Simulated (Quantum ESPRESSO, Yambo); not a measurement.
# BiTeI (2H monolayer (Janus)): G0W0 with Yambo, start to end, part 3 of 3

How does a plane-wave GW calculation on BiTeI (2H monolayer (Janus)) run from the first input to the gap?

Quantum ESPRESSO 7.5 and Yambo 5.3.0; PBE and many-body steps on it, plane waves. Known limits of the many-body steps: not at the basis limit; no spin-orbit coupling.

So far. Step 3 (Bands along the symmetry lines): The gap is 1.666 eV, as in the run before at this level. Step 4 (Empty states on the mesh, 6×6×1 mesh, 113 bands): On this mesh the gap is 1.666 eV.

### Step 6. Screening and self-energy, 6×6×1 mesh, 113 bands, screening to 74.8 eV

Now the one-shot GW correction: screening in the RPA, then the self-energy of the levels asked for.

This step: G0W0 on PBE, plane waves, norm-conserving pseudopotentials.

Input file gw1.in:

```
HF_and_locXC
gw0
dyson
ppa
em1d
rim_cut
rim_w
RandQpts= 3000000
RandGvec= 100 RL
CUTGeo= "slab z"
RandGvecW= 9 RL
EXXRLvcs= 88 Ry
VXCRLvcs= 352 Ry
Chimod= "HARTREE"
% BndsRnXp
 1 | 113 |
%
NGsBlkXp= 5.5 Ry
% LongDrXp
 1 | 1 | 0 |
%
% GbndRnge
 1 | 113 |
%
DysSolver= "n"
ExtendOut
PPAPntXp= 27.21138 eV
% QPkrange
 1 | 7 | 28 | 41 |
%
```

Started as:

```
> OMP_NUM_THREADS=1 mpirun -n 4 yambo -F gw1.in -J gw1 -C gw1 > gw1.log
```

The program printed:

```text
 Yambo, version 5.3.0

 [02] CORE Variables Setup
 =========================

  [... cell, symmetries and grids as in the set-up ...]

  [02.05] Energies & Occupations
  ==============================

  [X] === General ===
  [X] Electronic Temperature                        :  0.000000  0.000000 [eV K]
  [X] Bosonic    Temperature                        :  0.000000  0.000000 [eV K]
  [X] Finite Temperature mode                       : no
  [X] El. density                                   :  0.26418E+24 [cm-3]
  [X] Fermi Level                                   : -0.009690 [eV]

  [X] === Gaps and Widths ===
  [X] Conduction Band Min                           :  1.665674 [eV]
  [X] Valence Band Max                              :  0.000000 [eV]
  [X] Filled Bands                                  :   36
  [X] Empty Bands                                   :   37  113
  [X] Direct Gap                                    :  2.073204 [eV]
  [X] Direct Gap localized at k                     :   7
  [X] Indirect Gap                                  :  1.665674 [eV]
  [X] Indirect Gap between kpts                     :   1   7
  [X] Last valence band width                       :  0.540944 [eV]
  [X] 1st conduction band width                     :  0.636450 [eV]

 [03] Transferred momenta grid and indexing
 ==========================================

 IBZ Q-points                                      :   7
 BZ  Q-points                                      :   36

 K/Q-points units:
 rlu = crystal or reduced units; cc = cartesian coordinates; iku = interal k-units

 Q [1]          [rlu]:  0.000000  0.000000  0.000000
 Q [2]          [rlu]:  0.37066E-17  0.16667       0.0000
 Q [3]          [rlu]:  0.74133E-17  0.33333       0.0000
 Q [4]          [rlu]: -0.11120E-16 -0.50000       0.0000
 Q [5]          [rlu]:  0.166667  0.166667  0.000000
 Q [6]          [rlu]:  0.166667  0.333333  0.000000
 Q [7]          [rlu]:  0.333333  0.333333  0.000000

 [04] Coloumb potential Random Integration (RIM)
 ===============================================

 Performing RIM of v_slab

  [04.01] RIM initialization
  ==========================

  * Diagonal components only detected *

  8 x (sBL volume)        :  0.029970 [a.u.]
  sBZ random points       :  3000000
  Points outside the sBZ  :  24001124
  RL volume               :  0.134866 [a.u.]
  Integrated volume       :  0.134860 [a.u.]

  [04.02] RIM integrals
  =====================

  Gamma point sphere radius             :  0.034920 [a.u.]
  Points outside the sphere             :  2398760
  [Int_sBZ(q=0) 1/q^2]*(Vol_sBZ)^(-1/3) =:  7.500403
                                 should be <:  7.795600

  Summary of Coulomb integrals for non-metallic bands |Q|[au] RIM/Bare

  Q [1] 0.100000E-4 0.962133 * Q [2] 0.148720 1.002676
  Q [5] 0.257590 1.025787 * Q [3] 0.297440 1.024301
  Q [6] 0.393476 1.017725 * Q [4] 0.446160 1.014754
  Q [7] 0.515181 1.011220
  Non-periodic chartesian directions : none
  Optical renormalization            :  32.12534 [au]
  Polarizability dimension           : length

 [05] Coloumb potential CutOffslab
 =================================

 Cut directionsZ
 Slab Cutoff:Z
 Symmetry test passed : yes

 [06] Dipoles
 ============

  [06.01] Setup: observables and procedures
  =========================================

  [WARNING] [x,Vnl] slows the Dipoles computation. To neglect it rename the ns.kb_pp file

 [07] Dynamic Dielectric Matrix (PPA)
 ====================================

 [WR./gw1//ndb.pp]---------------------------------------------------------------
  Brillouin Zone Q/K grids (IBZ/BZ)                :    7   36    7   36
  RL vectors                                       :  29699 [WF]
  Coulomb cutoff potential                         : slab z
  Electronic Temperature                           :  0.000000 [K]
  Bosonic    Temperature                           :  0.000000 [K]
  PPA    diel. fun.  energies                      : Perdew, Burke & Ernzerhof(X)+Perdew, Burke & Ernzerhof(C)
  wavefunctions                                    : Perdew, Burke & Ernzerhof(X)+Perdew, Burke & Ernzerhof(C)
  Global Gauge                                     : length
  X matrix size                                    :   487
  X band range                                     :    1  113
  X e/h energy range                               : -1.000000 -1.000000 [eV]
  X Time ordering                                  : R
  X Hxc Kernel                                     : HARTREE
  X Drude frequency                                :  0.000000  0.000000
  X poles                                          :  100.0000 [o/o]
  RL vectors in the sum                            :  29699
  [r,Vnl] included                                 : yes
  Field direction                                  :  0.707107E-5  0.707107E-5   0.00000
  BZ energy Double Grid                            : no
  BZ energy DbGd points                            : 0
  BZ Q point size factor                           : -1.000000
  X Optical Averaged directions                    : none

 [08] Local Exchange-Correlation + Non-Local Fock
 ================================================

 [VXC] Plane waves :  205181
 [EXS] Plane waves :  25595

 QP @ state[ 1 ] K range:   1   7
 QP @ state[ 1 ] b range:   28   41

 [xc] Functional : Perdew, Burke & Ernzerhof(X)+Perdew, Burke & Ernzerhof(C)
 [xc] LIBXC used to calculate xc functional
  PP Number of Atomic Species                      :  3
  NLCC RL compoments                               :  205181
  PP Number of Atomic Species                      :  3
  NLCC RL compoments                               :  205181

 [xc] E_xc :  -59.21154 [Ha]
      E_xc :  -118.4231 [Ry]

  Local XC kind (lXC) : Perdew, Burke & Ernzerhof(X)+Perdew, Burke & Ernzerhof(C)
  Non-Local XC kind (nlXC) : Hartree-Fock

  Corrections @ K [1] :  [eV]
 <28|nlXC|28> = -20.54892  0.16273E-16 <28|lXC|28> = -13.73367  0.47204E-16
 <29|nlXC|29> = -21.37029  0.10923E-16 <29|lXC|29> = -14.76242 -0.37763E-15
 <30|nlXC|30> = -19.33839  0.82808E-17 <30|lXC|30> = -14.85832 -0.47204E-16
 <31|nlXC|31> = -15.08054 -0.15348E-18 <31|lXC|31> = -12.16071  0.000000
 <32|nlXC|32> = -15.02082 -0.84208E-17 <32|lXC|32> = -12.88478  0.37763E-15
 <33|nlXC|33> = -15.02083  0.86696E-17 <33|lXC|33> = -12.88477  0.000000
 <34|nlXC|34> = -13.70741  0.28031E-19 <34|lXC|34> = -12.03056  0.000000
 <35|nlXC|35> = -15.39460 -0.70732E-17 <35|lXC|35> = -13.40016  0.000000
 <36|nlXC|36> = -15.39462  0.80584E-18 <36|lXC|36> = -13.40016 -0.37763E-15
 <37|nlXC|37> = -8.381732  0.34272E-17 <37|lXC|37> = -11.63269  0.000000
[...]
Corrections @ K [2] :  [eV]
[...]
Corrections @ K [3] :  [eV]
[...]
Corrections @ K [4] :  [eV]
[...]
Corrections @ K [5] :  [eV]
[...]
Corrections @ K [6] :  [eV]
[...]
Corrections @ K [7] :  [eV]
[...]
<37|nlXC|37> = -7.856582  0.48733E-17 <37|lXC|37> = -10.87432 -0.47204E-16
 <38|nlXC|38> = -8.478578 -0.82386E-18 <38|lXC|38> = -12.24586  0.94408E-16
 <39|nlXC|39> = -8.431478 -0.77547E-18 <39|lXC|39> = -12.46916  0.000000
 <40|nlXC|40> = -3.603563 -0.10892E-18 <40|lXC|40> = -7.496886 -0.47204E-16
 <41|nlXC|41> = -3.825063  0.64790E-18 <41|lXC|41> = -7.637474 -0.94408E-16

  [08.01] Hartree-Fock occupations report
  =======================================

  [Hartree-Fock] === General ===
  [Hartree-Fock] Electronic Temperature             :  0.000000  0.000000 [eV K]
  [Hartree-Fock] Bosonic    Temperature             :  0.000000  0.000000 [eV K]
  [Hartree-Fock] Finite Temperature mode            : no
  [Hartree-Fock] El. density                        :  0.26418E+24 [cm-3]
  [Hartree-Fock] Fermi Level                        : -0.009690 [eV]

  [Hartree-Fock] === Gaps and Widths ===
  [Hartree-Fock] Conduction Band Min                :  4.683410 [eV]
  [Hartree-Fock] Valence Band Max                   : -1.696039 [eV]
  [Hartree-Fock] Filled Bands                       :   36
  [Hartree-Fock] Empty Bands                        :   37  113
  [Hartree-Fock] Direct Gap                         :  6.753707 [eV]
  [Hartree-Fock] Direct Gap localized at k          :  2
  [Hartree-Fock] Indirect Gap                       :  6.379449 [eV]
  [Hartree-Fock] Indirect Gap between kpts          :   2   7
  [Hartree-Fock] Last valence band width            :  1.230381 [eV]
  [Hartree-Fock] 1st conduction band width          :  1.007254 [eV]

 [09] Dyson equation: Newton solver
 ==================================

  [09.01] RIM-W interpolation
  ===========================

  [WARNING] RIM-W works only for 2D semiconductors with slab cutoff
  Found compatible q grid: 2D
  q_min[ 1 ]:  0.16667      0.61623E-12   0.0000     [rlu]
   0.166667  0.083333  0.000000 [iku]
  q_min[ 2 ]:  0.37066E-17  0.16667       0.0000     [rlu]
   0.44729E-11  0.16667       0.0000     [iku]
  G-vectors :   9
  G-vectors loaded:   63
  Number of interpolated frequencies:  2

  Evaluating coefficients q = 0
  Evaluating coefficients q = 0

  [09.02] RIM-W integrals
  =======================

  8 x (sBL volume)        :  0.029970 [a.u.]
  sBZ random points       :  3000000
  Points outside the sBZ  :  24001124
  RL volume               :  0.134866 [a.u.]
  Integrated volume       :  0.134860 [a.u.]

  [09.03] RIM integrals
  =====================

  Comparison between head Wc = W - v averages: < Wc > [au] RIM-W/RIM

   < -Wc [Q = 1] > 0.292004E-1 0.374029E-4 * < -Wc [Q = 2] > 0.005074 0.004929
   < -Wc [Q = 3] > 0.988348E-3 0.972204E-3 * < -Wc [Q = 4] > 0.342200E-3 0.338795E-3
   < -Wc [Q = 5] > 0.001419 0.001392 * < -Wc [Q = 6] > 0.483327E-3 0.478672E-3
   < -Wc [Q = 7] > 0.234050E-3 0.232746E-3

  Comparison between head Wc = W - v averages: < Wc > [au] RIM-W/RIM

   < -Wc [G = 1,G`=0] > 0.292004E-1 0.374029E-4 * < -Wc [G = 2,G`=0] >-0.001591 0.000000
   < -Wc [G = 3,G`=0] >-0.001591 0.000000 * < -Wc [G = 4,G`=0] >-0.461092E-4  0.00000
   < -Wc [G = 5,G`=0] >-0.461052E-4  0.00000 * < -Wc [G = 6,G`=0] > 0.142851E-3  0.00000
   < -Wc [G = 7,G`=0] > 0.142844E-3  0.00000 * < -Wc [G = 8,G`=0] >-0.120094E-4  0.00000
   < -Wc [G = 9,G`=0] >-0.120086E-4  0.00000

 [10] G0W0 (W PPA)
 =================

 [  GW  ] Bands range     :    1  113
 [GW/PPA] G damping       :  0.100000 [eV]

 QP @ state[ 1 ] K range:   1   7
 QP @ state[ 1 ] b range:   28   41

  Sc/G bands                                       :    1  113
  Sc/G damping                                     :  0.100000 ev
  Sc bands terminator                              : no
  Sx RL components                                 :  25595

  QP @ state[ 1 ] K range                          :   1   7
  QP @ state[ 1 ] b range                          :   28   41
  GF energies kind                                 : Perdew, Burke & Ernzerhof(X)+Perdew, Burke & Ernzerhof(C)
  GF WF`s kind                                     : Perdew, Burke & Ernzerhof(X)+Perdew, Burke & Ernzerhof(C)
  Xs energies kind                                 : Perdew, Burke & Ernzerhof(X)+Perdew, Burke & Ernzerhof(C)
  Xs WF`s kind                                     : Perdew, Burke & Ernzerhof(X)+Perdew, Burke & Ernzerhof(C)

 [14] Game Over & Game summary
```

This step gave:

```
G0W0 gap on the mesh                         : 2.540 eV
starting gap on the mesh                     : 1.666 eV
k of the valence top                         : 0, 0, 0
k of the conduction bottom                   : 0.3333, 0.3333, 0
least direct G0W0 gap on the computed points : 2.994 eV
Z at the valence top                         : 0.7543
Z at the conduction bottom                   : 0.7691
```

The gap on the mesh goes from 1.67 eV to 2.54 eV, a correction of +0.87 eV.

Limits: finite bands, cutoff and mesh; no spin-orbit coupling. v1 is the top filled band, c1 the lowest empty one. The levels before and after the correction (eV, zero at the valence-band top of each column):

```csv
,conduction bottom,valence top
Kohn-Sham,1.67,0.00
G0W0,2.54,0.00
```

|  | level | energy (eV) |
| --- | --- | --- |
| Kohn-Sham | Γ v3 | -0.654 |
| Kohn-Sham | Γ v2-v1 | 0.000 |
| Kohn-Sham | Γ c1 | 2.167 |
| Kohn-Sham | Γ c2-c3 | 2.188 |
| Kohn-Sham | (0.333 0.333 0) v3 | -1.633 |
| Kohn-Sham | (0.333 0.333 0) v2 | -0.685 |
| Kohn-Sham | (0.333 0.333 0) v1 | -0.408 |
| Kohn-Sham | (0.333 0.333 0) c1 | 1.666 |
| Kohn-Sham | (0.333 0.333 0) c2 | 3.448 |
| Kohn-Sham | (0.333 0.333 0) c3 | 3.572 |
| G0W0 | Γ v3 | -0.726 |
| G0W0 | Γ v2-v1 | 0.000 |
| G0W0 | Γ c1 | 3.181 |
| G0W0 | Γ c2-c3 | 3.218 |
| G0W0 | (0.333 0.333 0) v3 | -1.936 |
| G0W0 | (0.333 0.333 0) v2 | -0.786 |
| G0W0 | (0.333 0.333 0) v1 | -0.535 |
| G0W0 | (0.333 0.333 0) c1 | 2.540 |
| G0W0 | (0.333 0.333 0) c2 | 4.610 |
| G0W0 | (0.333 0.333 0) c3 | 4.773 |

### Step 7. Where the time went

Times are wall times on the hardware named with each run, good to a factor of about two.

| step | time | memory (GiB) |
| --- | --- | --- |
| ground state | 79 s | 1.2 |
| bands along the symmetry lines | 32 s | 0.95 |
| empty states on the mesh | 75 s | 1.5 |

### Step 8. What came out

```json
{"PBE gap": "1.67 eV, indirect", "G0W0 gap on the mesh": "2.54 eV", "GW settings": "6×6×1 mesh, 113 bands, screening to 74.8 eV, Godby-Needs plasmon pole", "known limits": "not at the basis limit; no spin-orbit coupling"}
```

G0W0 moves the gap on the mesh from 1.67 eV to 2.54 eV (+0.87 eV), with Z of 0.75 and 0.77 at the edges. The dearest step here is «screening and self-energy». Bands and cutoff are finite, so the gap is not at the basis limit. The miss can reach some tenths of an eV and take either sign; the mesh is an error of its own. Where an edge is built on 6p states of lead, bismuth or thallium, scalar-relativistic gaps usually stand too wide, by a few tenths to over one eV. The many-body steps are scalar-relativistic: spin-orbit coupling is not in them.

[Paths, hosts, dates, memory and timing lines, banners, echoed tables and standing remarks are left out of the program output.]

[Logs are printed without paths, hosts, clocks, repeated set-up lines and the standing remarks that a program may print on its own settings, such as how far it seeks lower states.]

[Runs of the session that timed out or met a known fault of the program may be left out.]

[Hosts, paths, dates, database ids (printed as entryN), source tags and the programs' standing remarks are cut or masked in the printed files.]
